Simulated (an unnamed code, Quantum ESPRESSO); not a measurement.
# 1T-PtSSe, 1 layer: the gap along the path at a withheld member of a series

**Set-up.** Quantum ESPRESSO 7.5, PBE, PseudoDojo fully relativistic norm-conserving. Cell and atoms are relaxed without a field with a D3(BJ) correction and then held. Sawtooth field with dipole correction, 17 Å of vacuum in the starting cell, Fermi-Dirac smearing of 0.002 Ry; bands along a path at each field. Spin-orbit coupling with fully relativistic files. The series steps the field along the normal.

| field along the normal | gap along the path (eV) |
| --- | --- |
| 0 V/Å | 1.3905 |
| 0.1 V/Å | 1.3809 |
| 0.2 V/Å | 1.3713 |
| 0.4 V/Å | 1.3516 |

**Question.** What is the gap along the path at 0.3 V/Å?

**Worked estimate.** The rows at 0.2 V/Å and 0.4 V/Å give a slope of (1.3516 − (1.3713))/(0.4 − (0.2)) = −0.0985, so a straight line gives 1.3615 eV. A parabola through these and the row at 0.1 V/Å gives 1.3615 eV.

What the calculation gave: 1.3614 eV. The line misses by +0.0001 and the parabola by +0.0001 eV. Both misses are under 5 % of the step from the nearer row.

Caveats: Ions are held; semilocal gaps are too small; in strong fields empty levels can belong to the vacuum; one stacking. Members without a usable value, or on the other side of zero field or charge, are not listed.

Measured cost of this study's runs, whether or not they are used above (PtSeS, 3 atoms), all on 4 MPI ranks of Arm Neoverse V1, shared host:

| program | run | level | k-mesh | cutoff | runs | wall time |
| --- | --- | --- | --- | --- | --- | --- |
| Quantum ESPRESSO's pw.x | SCF | PBE, spin-orbit | 6×6×1 | 78 Ry | 7 | 2.9 to 3.5 min each |
| Quantum ESPRESSO's pp.x | post-processing | PBE | – | – | 7 | 1 s each |
| Quantum ESPRESSO's pw.x | bands at fixed density | PBE, spin-orbit | – | 78 Ry | 7 | 3.3 to 3.5 min each |

Each time is that of one step. Some steps read the files of earlier runs, which need not all be listed here.
